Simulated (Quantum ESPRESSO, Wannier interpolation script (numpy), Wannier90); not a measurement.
# 1T OsCl2 monolayer: anisotropy of the anomalous Hall effect, part 2 of 2

Aim: see how the Hall vector of 1T OsCl2 monolayer follows the direction of the moments.

Quantum ESPRESSO and Wannier90; PBE, plane waves, spinors with spin–orbit coupling; Wannier interpolation.

So far. Step 3 (Relaxation): Over 9 geometries the lattice constant goes from 3.635 to 3.650 Å and the thickness between the outer atoms from 2.34 to 2.33 Å; the total force ends at 0.0052 eV/Å. Step 4 (The state with spin–orbit coupling, Quantum ESPRESSO): The moments are lost.

**9. The state with spin–orbit coupling, Quantum ESPRESSO**

Level of this step: PBE plane-wave DFT on spinors with spin-orbit coupling, PseudoDojo norm-conserving fully relativistic potentials (Quantum ESPRESSO).

The moments are set along another axis, and the chain is run anew.

Starting order: parallel moments, majority spin along (1.00, 0.00, 0.00).

Contents of scf.in:

```
&control
  calculation = 'scf', prefix = 'w', outdir = './tmp', pseudo_dir = './pseudo'
/
&system
  ibrav = 0, nat = 3, ntyp = 2
  ecutwfc = 63
  occupations = 'smearing', smearing = 'fd', degauss = 0.003675
  nbnd = 39
  noncolin = .true., lspinorb = .true.
  starting_magnetization(1) = 0.188, angle1(1) = 90.0000, angle2(1) = 0.0000
/
&electrons
  conv_thr = 1e-09, mixing_beta = 0.7, mixing_mode = 'plain', electron_maxstep = 100
/
CELL_PARAMETERS angstrom
 3.65023788 0.00000000 0.00000000
 -1.82511894 3.16119874 0.00000000
 0.00000000 0.00000000 15.84000000
ATOMIC_SPECIES
 Os 1.0 Os.upf
 Cl 1.0 Cl.upf
ATOMIC_POSITIONS crystal
 Os -0.00000000 -0.00000000 0.50000000
 Cl 0.33333333 0.66666667 0.57347765
 Cl 0.66666667 0.33333333 0.42652235
K_POINTS automatic
 9 9 1 0 0 0
```

The run is started by

```console
OMP_NUM_THREADS=1 mpirun -n 4 pw.x -nk 4 -in scf.in > scf.out
```

Output:

```text
[excerpt: banner, timings and solver notes left out]
[banner, memory and clock lines left out]
     bravais-lattice index     =            0
     lattice parameter (alat)  =       6.8979  a.u.
     unit-cell volume          =    1233.4591 (a.u.)^3
     number of atoms/cell      =            3
     number of atomic types    =            2
     number of electrons       =        30.00
[...]
xc contribution           =     -59.40659018 Ry
     ewald contribution        =     256.38980863 Ry
     total magnetization       =     0.00     0.00     0.00 Bohr mag/cell
     absolute magnetization    =     0.00 Bohr mag/cell
     convergence has been achieved in  11 iterations
     XML data file, charge density, pseudopotentials, collected wavefunctions
                                        0.00s GPU  (     444 calls)
                                        0.00s GPU  (     444 calls)
[key lines of the parts left out:]
!    total energy              =    -268.30264958 Ry
the Fermi energy is     0.9752 ev
```

Elapsed: 2.3 min, on 4 MPI ranks of Arm Neoverse V2, shared host; 9.1 min of CPU time.

Numbers from this step:

```yaml
fermi_energy: 0.9752 eV
magnetization: 0, 0, 0 μB
absolute_magnetization: 0 μB
```

The moments are lost.

**10. Subspace and localisation**

Wannier90 is run for this member, with up to 200 localisation steps.

Contents of w.win:

```
num_wann = 28
num_bands = 94
exclude_bands = 1-8
dis_win_max = 18.93
dis_froz_max = 4.17
dis_num_iter = 200
dis_conv_tol = 1e-7
dis_mix_ratio = 0.8
num_iter = 200
conv_tol = 1e-6
conv_window = 4
num_print_cycles = 50
guiding_centres = true
spinors = true
spn_formatted = true
write_u_matrices = true
begin projections
f=-0.000000,-0.000000,0.500000:s;d
f=0.333333,0.666667,0.573478:s;p
f=0.666667,0.333333,0.426522:s;p
end projections
begin unit_cell_cart
ang
 3.65023788 0.00000000 0.00000000
 -1.82511894 3.16119874 0.00000000
 0.00000000 0.00000000 15.84000000
end unit_cell_cart
begin atoms_frac
Os -0.00000000 -0.00000000 0.50000000
Cl 0.33333333 0.66666667 0.57347765
Cl 0.66666667 0.33333333 0.42652235
end atoms_frac
mp_grid = 4 4 1
begin kpoints
 0.0000000000 0.0000000000 0.0000000000
 0.0000000000 0.2500000000 0.0000000000
 0.0000000000 0.5000000000 0.0000000000
 ... (the rest of the uniform mesh)
end kpoints
```

The run is started by

```console
OMP_NUM_THREADS=1 mpirun -n 4 wannier90.x w > wannier90.out
```

Output:

```text
[excerpt: banners, tables of k-points and intermediate centres left out]
                                    SYSTEM
                                    ------
                              Lattice Vectors (Ang)
                    a_1     3.650238   0.000000   0.000000
                    a_2    -1.825119   3.161199   0.000000
                    a_3     0.000000   0.000000  15.840000
                   Unit Cell Volume:     182.77978  (Ang^3)
                        Reciprocal-Space Vectors (Ang^-1)
                    b_1     1.721308   0.993798  -0.000000
[...]
 All done: wannier90 exiting
```

Numbers from this step:

```yaml
gauge_invariant_spread: 29.85 Å²
diagonal_spread: 0.01015 Å²
off_diagonal_spread: 4.500 Å²
total_spread: 34.36 Å²
```

**11. Interpolation on dense meshes**

The same sums are made on Wannier90's model.

Contents of berry.in:

```
seed = w
model = wannier90
reduce_mesh = true
fermi_energy = 0.96313
temperature = 100
threads = 4
meshes = 52 52 1  112 112 1  164 164 1
outer_window = -18.15 18.93
frozen_window = -18.15 4.17
broadening = 0.05
filled_bands = 22
```

The run is started by

```console
python berry.py berry.in
```

Output:

```text
Wannier interpolation of Berry-phase quantities

 bands 94, functions 28, k-points 16 (4 4 1), neighbours 8
 states in the outer window: 74 to 92; frozen: 26 to 28
 subspace: Omega_I = 29.8541 A^2 [...]; least singular value of the projections 2.30e-01; [...]; share on the trial orbitals 0.9732
 total spread 34.3647 A^2
   n      centre (A)                     spread (A^2)
   1    0.0000    0.0000    7.9200     2.6720
   2    0.0000    0.0000    7.9200     2.6720
   3    0.0000    0.0000    7.9200     1.4366
   4    0.0000    0.0000    7.9200     1.4366
   5    0.0000    0.0000    7.9200     1.3194
   6    0.0000    0.0000    7.9200     1.3194
[...]
sums are averaged over 24 operations of the point group (12 with time reversal)
 model ready after 0 s

 anomalous Hall conductivity at the Fermi level (S/cm)
   mesh            T = 0: yz          zx          xy    |  T: yz          zx          xy       seconds   points summed
   52   52    1          0.0         0.0         0.0  |         0.0         0.0         0.0       1.0      2704
  112  112    1          0.0         0.0         0.0  |         0.0         0.0         0.0       0.5      1280
  164  164    1          0.0         0.0         0.0  |         0.0         0.0         0.0       0.9      2576
 mesh 52 52 1: spin Hall z:xy x:yz y:zx     -12.2     -11.9     -12.0; orbital     -24.5     -44.2     -34.8; Nernst   0.000   0.000   0.000
 mesh 112 112 1: spin Hall z:xy x:yz y:zx     -12.2     -11.9     -12.0; orbital     -24.4     -44.2     -34.8; Nernst   0.000   0.000   0.000
 mesh 164 164 1: spin Hall z:xy x:yz y:zx     -12.2     -11.9     -12.0; orbital     -24.4     -44.2     -34.8; Nernst   0.000   0.000   0.000
 largest part removed by the averaging on the shifted mesh 52 52 1 (noise of model and mesh): ahc 0, shc 0, ohc 5

 at the Fermi level, T = 100 K: states below 22.000, density of states 0.000 /eV a cell
[...]
plasma energies xx yy zz (eV):    0.000    0.000    0.000
[...]
spin Hall conductivity ((hbar/e) S/cm); rows current, columns field
   x         0.7        0.0        0.0
             0.0       -0.7      -11.9
             0.0       12.0        0.0
   y         0.0       -0.7       11.9
            -0.7        0.0        0.0
           -12.0        0.0        0.0
   z         0.0      -12.2        0.0
            12.2        0.0        0.0
             0.0        0.0        0.0
 orbital (atom-centred) Hall conductivity ((hbar/e) S/cm); rows current, columns field
   x        36.1        0.0        0.0
             0.0      -36.1      -44.2
             0.0       34.8        0.0
   y         0.0      -36.1       44.2
           -36.1        0.0        0.0
           -34.8        0.0        0.0
   z         0.0      -24.4        0.0
            24.4        0.0        0.0
             0.0        0.0        0.0
[...]
hybrid Wannier centres of the lowest 22 bands of the model
   normal  place   least direct gap (eV)   Z2
   b3      0.0          1.336                  0

 done after 3 s
```

The job ended after 3.7 s (4 threads; peak memory 0.15 GiB; 11 s of CPU time).

The model could not be held against a path, so its sums are not taken as properties.

Numbers from this step:

```yaml
least_singular_value_of_the_projections: 0.2298
```

**12. What came out**

```yaml
comparison: none obtained
```

In words: Fewer than two runs gave values that stand (spin along (0.00, 0.00, 1.00): the model could not be checked on a path and spin along (1.00, 0.00, 0.00): the model could not be checked on a path), so the series gives no comparison.

[Logs and program files are shortened in this print: banners, set-up blocks, solver, clock and traceback lines can be left out without a mark of their own.]

[Logs are printed without paths, hosts, clocks, repeated set-up lines and the standing remarks that a program may print on its own settings, such as how far it seeks lower states.]

[Hosts, paths, dates, database ids (printed as entryN), source tags and the programs' standing remarks are cut or masked in the printed files.]

[Where a cell is said to come from a database of computed structures, the database is the Materials Project.]

[Lattice constants of own cells that a recipe calls measured were typed without a cited source.]

[This study's Quantum ESPRESSO runs used version 7.5.]
